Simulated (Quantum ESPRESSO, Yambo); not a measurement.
# A GW chain in Yambo: SbSI (2H monolayer (Janus)), part 2 of 3

Aim: the G0W0 gap of SbSI (2H monolayer (Janus)) on PBE with spin-orbit coupling, step by step.

Quantum ESPRESSO 7.5 and Yambo 5.3.0; PBE and many-body steps on it, plane waves. Known limits of the many-body steps: not at the basis limit.

So far. Step 2 (Ground state): The gap is indirect, with the least direct gap 0.42 eV higher. Step 3 (Bands along the symmetry lines): The gap is 0.835 eV, −0.027 eV from the run before at this level.

### 4. Empty states on the mesh, 6×6×1 mesh, 280 bands

Level of this step: DFT, PBE with spin-orbit coupling, plane waves, norm-conserving pseudopotentials (Quantum ESPRESSO).

The sums over transitions need many empty states on a uniform mesh; this step solves for them.

pw.in

```
&control
  calculation = 'nscf'
  prefix = 'x'
  outdir = 'o'
  pseudo_dir = 'pseudo'
/
&system
  ibrav = 0
  nat = 3
  ntyp = 3
  ecutwfc = 88.0
  nbnd = 280
  force_symmorphic = .true.
  noncolin = .true.
  lspinorb = .true.
/
&electrons
  conv_thr = 1e-9
  electron_maxstep = 80
  diago_full_acc = .true.
  diago_thr_init = 5e-6
/
ATOMIC_SPECIES
  Sb 121.76 Sb.upf
  S 32.06 S.upf
  I 126.9 I.upf
CELL_PARAMETERS angstrom
  3.9609937904 -0.0000000001 0.0000000000
  -1.9804968951 3.4303212467 0.0000000000
  0.0000000000 0.0000000000 16.0000000000
ATOMIC_POSITIONS crystal
  Sb 0.3333333333 0.6666666667 0.5167600143
  S 0.6666666667 0.3333333333 0.6090568416
  I 0.6666666667 0.3333333333 0.3741831442
K_POINTS automatic
  6 6 1 0 0 0
```

On the command line:

```sh
$ OMP_NUM_THREADS=1 mpirun -n 4 pw.x -nk 4 -in pw.in > pw.out
```

The program printed:

```text
[banner, memory and clock lines left out]
Program PWSCF v.7.5 starts

     Atomic positions and unit cell read from directory:
     o/x.save/

     Message from routine setup:
     using ibrav=0 with symmetry is DISCOURAGED, use correct ibrav instead

     G-vector sticks info

     bravais-lattice index     =            0
     lattice parameter (alat)  =       7.4852  a.u.
     unit-cell volume          =    1467.0859 (a.u.)^3
     number of atoms/cell      =            3
     number of atomic types    =            3
     number of electrons       =        46.00
     number of Kohn-Sham states=          280
     kinetic-energy cutoff     =      88.0000  Ry
     charge density cutoff     =     352.0000  Ry
     Exchange-correlation= PBE
                           (   1   4   3   4   0   0   0)
     Non magnetic calculation with spin-orbit

     celldm(1)=   7.485193  celldm(2)=   0.000000  celldm(3)=   0.000000
     celldm(4)=   0.000000  celldm(5)=   0.000000  celldm(6)=   0.000000

     crystal axes: (cart. coord. in units of alat)
               a(1) = (   1.000000  -0.000000   0.000000 )
               a(2) = (  -0.500000   0.866025   0.000000 )
               a(3) = (   0.000000   0.000000   4.039390 )

     reciprocal axes: (cart. coord. in units 2 pi/alat)
               b(1) = (  1.000000  0.577350 -0.000000 )
               b(2) = (  0.000000  1.154701 -0.000000 )
               b(3) = ( -0.000000 -0.000000  0.247562 )
     Pseudo is Norm-conserving + core correction, Zval = 23.0
     Generated using ONCVPSP code by D. R. Hamann
     Using radial grid of 1468 points, 10 beta functions with:
     Pseudo is Norm-conserving + core correction, Zval =  6.0
     Generated using ONCVPSP code by D. R. Hamann
     Using radial grid of 1146 points, 10 beta functions with:
     Pseudo is Norm-conserving + core correction, Zval = 17.0
     Generated using ONCVPSP code by D. R. Hamann
     Using radial grid of 1210 points, 10 beta functions with:
     Sb               23.00   121.76000     Sb( 1.00)
     S                 6.00    32.06000     S ( 1.00)
     I                17.00   126.90000     I ( 1.00)

      6 Sym. Ops. (no inversion) found

   Cartesian axes

     site n.     atom                  positions (alat units)
         1        Sb     tau(   1) = (  -0.0000000   0.5773503   2.0873954  )
         2        S      tau(   2) = (   0.5000000   0.2886751   2.4602183  )
         3        I      tau(   3) = (   0.5000000   0.2886751   1.5114718  )

     number of k points=     7
                       cart. coord. in units 2pi/alat
        k(    1) = (   0.0000000   0.0000000   0.0000000), wk =   0.0277778
        k(    2) = (   0.0000000   0.1924501   0.0000000), wk =   0.1666667
        k(    3) = (   0.0000000   0.3849002   0.0000000), wk =   0.1666667
        k(    4) = (  -0.0000000  -0.5773503   0.0000000), wk =   0.0833333
        k(    5) = (   0.1666667   0.2886751   0.0000000), wk =   0.1666667
        k(    6) = (   0.1666667   0.4811252   0.0000000), wk =   0.3333333
        k(    7) = (   0.3333333   0.5773503   0.0000000), wk =   0.0555556

     Dense  grid:   163741 G-vectors     FFT dimensions: (  45,  45, 192)

     The potential is recalculated from file :
     o/x.save/charge-density

     Starting wfcs are   52 randomized atomic wfcs +  228 random wfcs

     Band Structure Calculation

     End of band structure calculation

          k = 0.0000 0.0000 0.0000 ( 20491 PWs)   bands (ev):

  -144.7597-144.7597-103.7120-103.7120 -95.1338 -95.1338 -95.1187 -95.1187
   -45.3619 -45.3619 -45.3394 -45.3394 -43.6517 -43.6517 -43.6408 -43.6408
   -43.6222 -43.6222 -30.2958 -30.2958 -30.2706 -30.2706 -29.0619 -29.0619
   -29.0333 -29.0333 -29.0297 -29.0297 -13.6591 -13.6591 -12.3879 -12.3879
[...]
[... 23 further rows ...]
[...]
k = 0.0000 0.1925 0.0000 ( 20399 PWs)   bands (ev):

  -144.7597-144.7597-103.7120-103.7120 -95.1338 -95.1338 -95.1187 -95.1187
[...]
[... 23 further rows ...]
[...]
k = 0.0000 0.3849 0.0000 ( 20422 PWs)   bands (ev):

  -144.7597-144.7597-103.7120-103.7120 -95.1338 -95.1338 -95.1187 -95.1187
[...]
[... 23 further rows ...]
    36.6418  36.6454  36.9138  36.9220  37.0942  37.0945  37.3549  37.3654
    37.5652  37.5679  37.9370  37.9391  38.0381  38.0525  38.2618  38.2968

          k =-0.0000-0.5774 0.0000 ( 20496 PWs)   bands (ev):

     [... further k-points ...]

     highest occupied, lowest unoccupied level (ev):     0.0449    0.8795

     XML data file, pseudopotentials, collected wavefunctions
```

Run time: 5.7 min. Hardware: 4 MPI ranks of Arm Neoverse V2, shared host; peak memory 4.2 GiB; 23 min of CPU time.

This step gave:

| Item | Value |
| --- | --- |
| gap | 0.8346 eV |
| k of the valence top | 0, 0, 0 |
| k of the conduction bottom | 0, -0.5, 0 |
| least direct gap | 1.286 eV |
| k points computed | 7 |
| lowest point of the top converged band, above the valence top | 37.22 eV |

On this mesh the gap is 0.835 eV.

### 5. Conversion and set-up

This step: Yambo 5.3.0; conversion and set-up on PBE with spin-orbit coupling, plane waves, norm-conserving pseudopotentials.

The states are converted to the many-body program's format and the q mesh is built.

On the command line:

```sh
$ (cd o/x.save; p2y > p2y.log; mv SAVE ../..); yambo > setup.log
```

The program printed:

```text
 Yambo, version 5.3.0

 [02] CORE Variables Setup
 =========================

  [02.01] Unit cells
  ==================

  Cell kind             :  HCP
  Atoms in the cell     :  Sb  S  I
  number of Sb atoms    :  1
  number of S  atoms    :  1
  number of I  atoms    :  1

  List of atomic masses
  Mass of Sb    :  121.7600
  Mass of S     :  32.06000
  Mass of I     :  126.9000

  List of atomic coordinates    : [cc]
  Sb1       : -0.24828E-09   4.3216       15.625      order 1
  S1       :   3.74260   2.16079  18.41521  order 2
  I1       :   3.74260   2.16079  11.31366  order 3

  Alat factors          :   7.48519   6.48237  30.23562 [a.u.]
  Direct lattice volume :   1467.09    [a.u.]
  Direct lattice vectors:  A[ 1 ]  A[ 2 ]  A[ 3 ]
   A[ 1 ]:   1.0000     -0.29152E-10   0.0000      [iru]
    7.4852     -0.18897E-09   0.0000      [cc]
   A[ 2 ]: -0.500000  1.000000  0.000000  [iru]
  -3.742597  6.482368  0.000000  [cc]
   A[ 3 ]:  0.000000  0.000000  1.000000  [iru]
    0.00000   0.00000  30.23562  [cc]

  Recip. lattice volume :  0.169077 [a.u.]
  Recip. lattice vectors:  B[ 1 ]  B[ 2 ]  B[ 3 ]
   B[ 1 ]:  1.000000  0.500000  0.000000  [iku]
   0.839415  0.484637 -0.000000  [cc]
   B[ 2 ]:  0.29152E-10   1.0000       0.0000      [iku]
   0.24470E-10  0.96927      -0.0000      [cc]
   B[ 3 ]:  0.000000  0.000000  1.000000  [iku]
  -0.000000 -0.000000  0.207807  [cc]

  [02.02] Symmetries
  ==================

  Inversion symmetry    : yes
  Spatial inversion     : no
  Inversion index       :   7
  K-space Time-reversal : yes
  Magnetic symmetries   : no
  Time-reversal derived K-space symmetries:   7  12
  Group table correct   : yes
  Symmetries units      :  [cc]

   [S  1]:   1.0000     -0.56723E-27   0.0000     -0.37587E-16   1.0000       0.0000       0.0000       0.0000       1.0000
   [S  2]: -0.500000  0.866025  0.000000 -0.866025 -0.500000  0.000000  0.000000  0.000000  1.000000
   [S  3]: -0.500000 -0.866025  0.000000  0.866025 -0.500000  0.000000  0.000000  0.000000  1.000000
   [S  4]:  -1.0000      0.50492E-10   0.0000      0.58304E-10   1.0000       0.0000       0.0000       0.0000       1.0000
   [S  5]:  0.500000  0.866025  0.000000  0.866025 -0.500000  0.000000  0.000000  0.000000  1.000000
   [S  6]:  0.500000 -0.866025  0.000000 -0.866025 -0.500000  0.000000  0.000000  0.000000  1.000000
   [S* 7]:  -1.0000      0.56723E-27  -0.0000      0.37587E-16  -1.0000      -0.0000      -0.0000      -0.0000      -1.0000
   [S* 8]:  0.500000 -0.866025 -0.000000  0.866025  0.500000 -0.000000 -0.000000 -0.000000 -1.000000
   [S* 9]:  0.500000  0.866025 -0.000000 -0.866025  0.500000 -0.000000 -0.000000 -0.000000 -1.000000
   [S*10]:   1.0000     -0.50492E-10  -0.0000     -0.58304E-10  -1.0000      -0.0000      -0.0000      -0.0000      -1.0000
   [S*11]: -0.500000 -0.866025 -0.000000 -0.866025  0.500000 -0.000000 -0.000000 -0.000000 -1.000000
[...]
K/Q-points units:
  rlu = crystal or reduced units; cc = cartesian coordinates; iku = interal k-units

  K [1]          [rlu]:  0.000000  0.000000  0.000000
         WF components:  20491
  K [2]          [rlu]:  0.56532E-27  0.16667       0.0000
         WF components:  20399
  K [3]          [rlu]: -0.48495E-27  0.33333       0.0000
         WF components:  20422
  K [4]          [rlu]: -0.10735E-27 -0.50000       0.0000
         WF components:  20496
  K [5]          [rlu]:  0.166667  0.166667  0.000000
         WF components:  20455
  K [6]          [rlu]:  0.166667  0.333333  0.000000
         WF components:  20459
  K [7]          [rlu]:  0.333333  0.333333  0.000000
         WF components:  20487

  [02.05] Energies & Occupations
  ==============================

  [X] === General ===
  [X] Electronic Temperature                        :  0.000000  0.000000 [eV K]
  [X] Bosonic    Temperature                        :  0.000000  0.000000 [eV K]
  [X] Finite Temperature mode                       : no
  [X] El. density                                   :  0.21159E+24 [cm-3]
  [X] Fermi Level                                   :  0.044892 [eV]

  [X] === Gaps and Widths ===
  [X] Conduction Band Min                           :  0.834607 [eV]
  [X] Valence Band Max                              :  0.000000 [eV]
  [X] Filled Bands                                  :   46
  [X] Empty Bands                                   :   47  280
  [X] Direct Gap                                    :  1.285693 [eV]
  [X] Direct Gap localized at k                     :  1
  [X] Indirect Gap                                  :  0.834607 [eV]
  [X] Indirect Gap between kpts                     :   1   4
  [X] Last valence band width                       :  0.981420 [eV]
  [X] 1st conduction band width                     :  0.818424 [eV]

  E @ K [1]:  [eV]
  -144.8046 -144.8046 -103.7568 -103.7568  -95.1787  -95.1787  -95.1636  -95.1636
[...]
occ @ K [1]
[...]
E @ K [2]:  [eV]
[...]
occ @ K [2]
[...]
E @ K [3]:  [eV]
[...]
occ @ K [3]
[...]
E @ K [4]:  [eV]
[...]
occ @ K [4]
[...]
E @ K [5]:  [eV]
[...]
occ @ K [5]
[...]
E @ K [6]:  [eV]
[...]
occ @ K [6]
[...]
E @ K [7]:  [eV]
[...]
occ @ K [7]
[...]
0.000000  0.000000  0.000000  0.000000  0.000000  0.000000  0.000000  0.000000
   0.000000  0.000000  0.000000  0.000000  0.000000  0.000000  0.000000  0.000000

 [03] Transferred momenta grid and indexing
 ==========================================

 IBZ Q-points                                      :   7
 BZ  Q-points                                      :   36

 K/Q-points units:
 rlu = crystal or reduced units; cc = cartesian coordinates; iku = interal k-units

 Q [1]          [rlu]:  0.000000  0.000000  0.000000
 Q [2]          [rlu]: -0.72336E-17  0.16667       0.0000
 Q [3]          [rlu]: -0.14467E-16  0.33333       0.0000
 Q [4]          [rlu]:  0.21701E-16 -0.50000       0.0000
 Q [5]          [rlu]:  0.166667  0.166667  0.000000
 Q [6]          [rlu]:  0.166667  0.333333  0.000000
 Q [7]          [rlu]:  0.333333  0.333333  0.000000

  [03.01] X indexes
  =================

   [03.01.01] Sigma indexes
   ========================

 [06] Game Over & Game summary
```

(Part 2 of 3 ends here.)

[Paths, hosts, dates, memory and timing lines, banners, echoed tables and standing remarks are left out of the program output.]

[Logs are printed without paths, hosts, clocks, repeated set-up lines and the standing remarks that a program may print on its own settings, such as how far it seeks lower states.]

[Runs of the session that timed out or met a known fault of the program may be left out.]

[Hosts, paths, dates, database ids (printed as entryN), source tags and the programs' standing remarks are cut or masked in the printed files.]
